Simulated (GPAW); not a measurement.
Entries from a set of simulations; values are calculated unless marked as measured.

Ballistic transport through a carbon nanotube (4, 4); a Li atom over a ring, cheap and dear. The cell holds 193 atoms: 192 C and 1 Li. Cell: a = 13.424 Å, b = 13.424 Å, c = 29.514 Å, α = 90.0°, β = 90.0°, γ = 90.0°. Regions: left lead, 80 atoms (80 C); channel, 33 atoms (32 C and 1 Li); right lead, 80 atoms (80 C). Vacuum lies along a and b. The structure is stacked along c, and the current runs across the ab planes. The calculation used GPAW LCAO, PAW setups; Landauer transmission from Green's functions with principal layers (ASE), zero bias (and 1 further level or step) in GPAW 26.7.0, with szp(dzp) basis, PBE, grid spacing 0.2 Å, smearing width 0.1 eV, energies (-2, 2, 0.05) eV, broadening 0.0001 eV, 1×1×3 SCF mesh, 15 k-points along the leads, period 7.37854 Å, temperature 77 K, bias (0.1, 0.2, 0.5, 1, 1.5, 2) V, collinear spin, repeats 2, starting moments on C, summing to 2 μB in one of its runs. The conductance is 2.00 G₀, the transmission at the Fermi level, mean of the spins is 2.00 and the thermopower is about 0 (under 1.5 μV/K). It took 4 runs, 3.8 h in all on 1 thread of Arm Neoverse V1, shared host (the runs of this entry). In the szp basis the junction conducts 2.00 G₀ at 77 K, with T = 2.00 as the mean of the two spins at the Fermi level; the sz basis reaches that conductance within 10 %. Measured against the first run (szp), the nearest curve is that of szp-revPBE (r.m.s. 0.22) and the farthest that of sz (2.3). The geometry was built from estimated bond lengths and not relaxed, so the numbers describe this model structure. The currents use the zero-bias T(E) throughout, which holds only while the bias is small against the distance to the nearest feature. One magnetic start was tried; another order may lie lower.

[Hosts, paths, dates, database ids (printed as entryN), source tags and the programs' standing remarks are cut or masked in the printed files.]
